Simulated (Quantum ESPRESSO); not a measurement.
# Band extrema and thermoelectric coefficients of NaTlCl2 (invented, CuAu-ordered zincblende type), part 6 of 8

How do electrons and holes move in NaTlCl2 (invented, CuAu-ordered zincblende type)? Find the band edges, their curvature and the transport coefficients against doping.

Quantum ESPRESSO 7.5; DFT LDA, scalar-relativistic, plane waves, GBRV ultrasoft pseudopotentials.

So far, gap on the ground-state mesh (eV): step 2 (a first look on a coarse mesh) 2.35; step 3 (relaxing the structure) 2.91. The relaxed cell has a = 4.550, c = 6.444 Å (conventional setting).

## Step 7: Locating the extrema

An extremum need not lie on a mesh point. Small steps around each candidate give slope and curvature, and a Newton step moves towards the true extremum.

The input, bands.in:

```
&control
  verbosity = 'high'
   calculation = 'bands'
   prefix = 'x'
   outdir = './tmp'
   pseudo_dir = './pseudo'
/
&system
  nbnd = 28
   ibrav = 0
   nat = 4
   ntyp = 3
   ecutwfc = 45.0
   ecutrho = 270.0
   occupations = 'fixed'
/
&electrons
  diago_full_acc = .true.
  diago_thr_init = 1.0d-9
   conv_thr = 1.0d-12
   mixing_beta = 0.7
   electron_maxstep = 100
/
ATOMIC_SPECIES
 Na     22.9898  Na.upf
 Tl    204.3800  Tl.upf
 Cl     35.4500  Cl.upf
CELL_PARAMETERS angstrom
     4.550387703    0.000000000    0.000000000
     0.000000000    4.550387703    0.000000000
     0.000000000    0.000000000    6.443850544
ATOMIC_POSITIONS crystal
 Na     0.000000000   0.000000000   0.000000000
 Tl     0.500000000   0.500000000   0.500000000
 Cl     0.000000000   0.500000000   0.205896582
 Cl     0.500000000   0.000000000   0.794103418
K_POINTS crystal
 19
   0.142857143 -0.500000000  0.000000000 1
   0.178165129 -0.500000000  0.000000000 1
   0.142857143 -0.464692014  0.000000000 1
   0.142857143 -0.500000000  0.050000000 1
   0.167823659 -0.475033484  0.000000000 1
   0.167823659 -0.524966516  0.000000000 1
   0.167823659 -0.500000000  0.035355339 1
   0.167823659 -0.500000000 -0.035355339 1
   0.142857143 -0.475033484  0.035355339 1
   0.142857143 -0.475033484 -0.035355339 1
   0.107549157 -0.500000000  0.000000000 1
   0.142857143 -0.535307986  0.000000000 1
   0.142857143 -0.500000000 -0.050000000 1
   0.117890626 -0.524966516  0.000000000 1
   0.117890626 -0.475033484  0.000000000 1
   0.117890626 -0.500000000 -0.035355339 1
   0.117890626 -0.500000000  0.035355339 1
   0.142857143 -0.524966516 -0.035355339 1
   0.142857143 -0.524966516  0.035355339 1
```

The run is started by

```sh
> OMP_NUM_THREADS=1 mpirun -n 4 pw.x -nk 4 -in bands.in > bands.out
```

The log of the run:

```text
[banner, memory and clock lines left out]
Program PWSCF v.7.5

     Atomic positions and unit cell read from directory:
     ./tmp/x.save/

     Message from routine setup:
     using ibrav=0 with symmetry is DISCOURAGED, use correct ibrav instead

     G-vector sticks info

     bravais-lattice index     =            0
     lattice parameter (alat)  =       8.5990  a.u.
     unit-cell volume          =     900.4070 (a.u.)^3
     number of atoms/cell      =            4
     number of atomic types    =            3
     number of electrons       =        36.00
     number of Kohn-Sham states=           28
     kinetic-energy cutoff     =      45.0000  Ry
     charge density cutoff     =     270.0000  Ry
     Exchange-correlation=  SLA  PZ   NOGX NOGC
                           (   1   1   0   0   0   0   0)

     celldm(1)=   8.598987  celldm(2)=   0.000000  celldm(3)=   0.000000
     celldm(4)=   0.000000  celldm(5)=   0.000000  celldm(6)=   0.000000

     crystal axes: (cart. coord. in units of alat)
               a(1) = (   1.000000   0.000000   0.000000 )
               a(2) = (   0.000000   1.000000   0.000000 )
               a(3) = (   0.000000   0.000000   1.416110 )

     reciprocal axes: (cart. coord. in units 2 pi/alat)
               b(1) = (  1.000000  0.000000  0.000000 )
               b(2) = (  0.000000  1.000000  0.000000 )
               b(3) = (  0.000000  0.000000  0.706160 )

     PseudoPot. # 1 for Na read from file:
     ./pseudo/Na.upf
     Pseudo is Ultrasoft, Zval =  9.0
     Using radial grid of  819 points,  5 beta functions with:
                l(1) =   0
                l(2) =   0
                l(3) =   1
                l(4) =   1
                l(5) =   2
     Q(r) pseudized with  8 coefficients,  rinner =    1.250   1.250   1.250
                                                       1.250   1.250

     PseudoPot. # 2 for Tl read from file:
     ./pseudo/Tl.upf
     Pseudo is Ultrasoft + core correction, Zval = 13.0
     Using radial grid of  899 points,  6 beta functions with:
                l(1) =   0
                l(2) =   0
                l(3) =   1
                l(4) =   1
                l(5) =   2
                l(6) =   2
     Q(r) pseudized with  6 coefficients,  rinner =    1.100   1.100   1.100
                                                       1.100   1.100

     PseudoPot. # 3 for Cl read from file:
     ./pseudo/Cl.upf
     Pseudo is Ultrasoft + core correction, Zval =  7.0
     Using radial grid of  909 points,  6 beta functions with:
                l(1) =   0
                l(2) =   0
                l(3) =   1
                l(4) =   1
                l(5) =   2
                l(6) =   2
     Q(r) pseudized with  8 coefficients,  rinner =    1.300   1.300   1.300
                                                       1.300   1.300

     atomic species   valence    mass     pseudopotential
     Na                9.00    22.98980     Na( 1.00)
     Tl               13.00   204.38000     Tl( 1.00)
     Cl                7.00    35.45000     Cl( 1.00)

      8 Sym. Ops. (no inversion) found

   Cartesian axes

     site n.     atom                  positions (alat units)
         1        Na     tau(   1) = (   0.0000000   0.0000000   0.0000000  )
         2        Tl     tau(   2) = (   0.5000000   0.5000000   0.7080551  )
         3        Cl     tau(   3) = (   0.0000000   0.5000000   0.2915723  )
         4        Cl     tau(   4) = (   0.5000000   0.0000000   1.1245380  )

   Crystallographic axes

     site n.     atom                  positions (cryst. coord.)
         1        Na     tau(   1) = (  0.0000000  0.0000000  0.0000000  )
         2        Tl     tau(   2) = (  0.5000000  0.5000000  0.5000000  )
         3        Cl     tau(   3) = (  0.0000000  0.5000000  0.2058966  )
         4        Cl     tau(   4) = (  0.5000000  0.0000000  0.7941034  )

     number of k points=    19
                       cart. coord. in units 2pi/alat
        k(    1) = (   0.1428571  -0.5000000   0.0000000), wk =   0.1052632
        k(    2) = (   0.1781651  -0.5000000   0.0000000), wk =   0.1052632
        k(    3) = (   0.1428571  -0.4646920   0.0000000), wk =   0.1052632
        k(    4) = (   0.1428571  -0.5000000   0.0353080), wk =   0.1052632
        k(    5) = (   0.1678237  -0.4750335   0.0000000), wk =   0.1052632
        k(    6) = (   0.1678237  -0.5249665   0.0000000), wk =   0.1052632
        [...]

                       cryst. coord.
        k(    1) = (   0.1428571  -0.5000000   0.0000000), wk =   0.1052632
        k(    2) = (   0.1781651  -0.5000000   0.0000000), wk =   0.1052632
        k(    3) = (   0.1428571  -0.4646920   0.0000000), wk =   0.1052632
        k(    4) = (   0.1428571  -0.5000000   0.0500000), wk =   0.1052632
        k(    5) = (   0.1678237  -0.4750335   0.0000000), wk =   0.1052632
        k(    6) = (   0.1678237  -0.5249665   0.0000000), wk =   0.1052632
        [...]

     Dense  grid:    67475 G-vectors     FFT dimensions: (  45,  45,  64)

     Smooth grid:    36629 G-vectors     FFT dimensions: (  40,  40,  54)

     Dynamical RAM for                 wfc:       1.96 MB

     Dynamical RAM for     wfc (w. buffer):       1.96 MB

     Dynamical RAM for           str. fact:       3.09 MB

     Dynamical RAM for           local pot:       0.00 MB

     Dynamical RAM for          nlocal pot:       4.69 MB

     Dynamical RAM for                qrad:       3.96 MB

     Dynamical RAM for          rho,v,vnew:       6.06 MB

     Dynamical RAM for           G-vectors:       4.14 MB

     Dynamical RAM for          h,s,v(r/c):       0.14 MB

     Dynamical RAM for          <psi|beta>:       0.03 MB

     Dynamical RAM for                 psi:       3.92 MB

     Dynamical RAM for                hpsi:       3.92 MB

     Dynamical RAM for                spsi:       3.92 MB

     Dynamical RAM for      wfcinit/wfcrot:       3.94 MB

     Dynamical RAM for           addusdens:      49.16 MB

     The potential is recalculated from file :
     ./tmp/x.save/charge-density

     negative rho (up, down):  7.511E-02 0.000E+00
     Starting wfcs are   22 randomized atomic wfcs +    6 random wfcs

     Band Structure Calculation
     Davidson diagonalization with overlap

     Computing kpt #:     1  of     5 on this pool

     Computing kpt #:     2  of     5 on this pool

     Computing kpt #:     3  of     5 on this pool

     Computing kpt #:     4  of     5 on this pool

     Computing kpt #:     5  of     5 on this pool

     ethr =  1.00E-09,  avg # of iterations = 51.2

     End of band structure calculation

          k = 0.1429-0.5000 0.0000 (  4590 PWs)   bands (ev):

   -48.0747 -20.6038 -20.5923 -20.5851 -12.0819 -12.0759  -8.0896  -8.0742
    -8.0627  -8.0057  -8.0051  -3.1763  -0.9914  -0.8836  -0.7238  -0.4089
    -0.3965   1.2919   4.8737   6.2642   6.6463   8.3405   9.0538   9.0549
    10.2854  10.4477  10.8207  12.0978

          k = 0.1782-0.5000 0.0000 (  4594 PWs)   bands (ev):

   -48.0747 -20.6037 -20.5922 -20.5859 -12.0779 -12.0726  -8.0872  -8.0762
    -8.0568  -8.0052  -8.0044  -3.1848  -0.9967  -0.8644  -0.7149  -0.4542
    -0.4175   1.2882   4.8625   6.0333   6.7518   8.4465   8.9682   9.2477
    10.1286  10.4803  10.6798  12.3170

          k = 0.1429-0.4647 0.0000 (  4584 PWs)   bands (ev):

   -48.0747 -20.6039 -20.5922 -20.5852 -12.0892 -12.0696  -8.0898  -8.0740
    -8.0628  -8.0062  -8.0055  -3.1750  -0.9866  -0.8930  -0.7095  -0.4286
    -0.3766   1.2873   4.8817   6.2531   6.6505   8.3411   8.9990   9.1253
    10.2716  10.4339  10.8173  12.0793

          k = 0.1429-0.5000 0.0353 (  4584 PWs)   bands (ev):

   -48.0747 -20.6038 -20.5923 -20.5851 -12.0819 -12.0759  -8.0896  -8.0742
    -8.0626  -8.0056  -8.0051  -3.1786  -1.0080  -0.8785  -0.7078  -0.4072
    -0.3956   1.2848   4.8788   6.2640   6.6549   8.3170   9.0512   9.0760
    10.3001  10.4188  10.8416  12.1042

     [... levels at further points cut ...]
          k = 0.1429-0.5250 0.0250 (  4592 PWs)   bands (ev):

   -48.0747 -20.6038 -20.5922 -20.5852 -12.0864 -12.0719  -8.0897  -8.0741
    -8.0627  -8.0059  -8.0053  -3.1768  -0.9977  -0.8856  -0.7084  -0.4206
    -0.3834   1.2861   4.8803   6.2585   6.6525   8.3292   9.0161   9.1095
    10.2858  10.4270  10.8289  12.0915

     XML data file, pseudopotentials, collected wavefunctions
```

It took 9.9 s on 4 MPI ranks of Intel Xeon Platinum 8375C at 2.90GHz (Ice Lake), shared host; peak memory 0.11 GiB.

## Step 8: Search between mesh points

The input, bands.in:

```
&control
  verbosity = 'high'
   calculation = 'bands'
   prefix = 'x'
   outdir = './tmp'
   pseudo_dir = './pseudo'
/
&system
  nbnd = 28
   ibrav = 0
   nat = 4
   ntyp = 3
   ecutwfc = 45.0
   ecutrho = 270.0
   occupations = 'fixed'
/
&electrons
  diago_full_acc = .true.
  diago_thr_init = 1.0d-9
   conv_thr = 1.0d-12
   mixing_beta = 0.7
   electron_maxstep = 100
/
ATOMIC_SPECIES
 Na     22.9898  Na.upf
 Tl    204.3800  Tl.upf
 Cl     35.4500  Cl.upf
CELL_PARAMETERS angstrom
     4.550387703    0.000000000    0.000000000
     0.000000000    4.550387703    0.000000000
     0.000000000    0.000000000    6.443850544
ATOMIC_POSITIONS crystal
 Na     0.000000000   0.000000000   0.000000000
 Tl     0.500000000   0.500000000   0.500000000
 Cl     0.000000000   0.500000000   0.205896582
 Cl     0.500000000   0.000000000   0.794103418
K_POINTS crystal
 19
   0.134740914 -0.500000000  0.000000000 1
   0.146510242 -0.500000000  0.000000000 1
   0.134740914 -0.488230671  0.000000000 1
   0.134740914 -0.500000000  0.016666667 1
   0.143063086 -0.491677828  0.000000000 1
   0.143063086 -0.508322172  0.000000000 1
   0.143063086 -0.500000000  0.011785113 1
   0.143063086 -0.500000000 -0.011785113 1
   0.134740914 -0.491677828  0.011785113 1
   0.134740914 -0.491677828 -0.011785113 1
   0.122971585 -0.500000000  0.000000000 1
   0.134740914 -0.511769329  0.000000000 1
   0.134740914 -0.500000000 -0.016666667 1
   0.126418742 -0.508322172  0.000000000 1
   0.126418742 -0.491677828  0.000000000 1
   0.126418742 -0.500000000 -0.011785113 1
   0.126418742 -0.500000000  0.011785113 1
   0.134740914 -0.508322172 -0.011785113 1
   0.134740914 -0.508322172  0.011785113 1
```

The log of the run:

```text
[banner, memory and clock lines left out]
Program PWSCF v.7.5

     Atomic positions and unit cell read from directory:
     ./tmp/x.save/

     Message from routine setup:
     using ibrav=0 with symmetry is DISCOURAGED, use correct ibrav instead

     G-vector sticks info

     bravais-lattice index     =            0
     lattice parameter (alat)  =       8.5990  a.u.
     unit-cell volume          =     900.4070 (a.u.)^3
     number of atoms/cell      =            4
     number of atomic types    =            3
     number of electrons       =        36.00
[...]
10.2680  10.4510  10.8057  12.1204

          k = 0.1347-0.4882 0.0000 (  4596 PWs)   bands (ev):

[...]
10.3232  10.4394  10.8536  12.0457

          k = 0.1347-0.5000 0.0118 (  4594 PWs)   bands (ev):

[...]
10.3265  10.4376  10.8565  12.0487

     [... levels at further points cut ...]
          k = 0.1347-0.5083 0.0083 (  4593 PWs)   bands (ev):

[...]
-8.0639  -8.0058  -8.0053  -3.1747  -0.9913  -0.8878  -0.7237  -0.4022
    -0.3882   1.2914   4.8766   6.3041   6.6401   8.3137   9.0032   9.0818
    10.3249  10.4385  10.8550  12.0472

     XML data file, pseudopotentials, collected wavefunctions
```

It took 9.6 s on 4 MPI ranks; peak memory 0.11 GiB; 38 s of CPU time.

[end of part 6 of 8]

[Launcher and loader lines and one remark on files are left out of these logs.]

[Logs are printed without paths, hosts, clocks, repeated set-up lines and the standing remarks that a program may print on its own settings, such as how far it seeks lower states.]

[Hosts, paths, dates, database ids (printed as entryN), source tags and the programs' standing remarks are cut or masked in the printed files.]
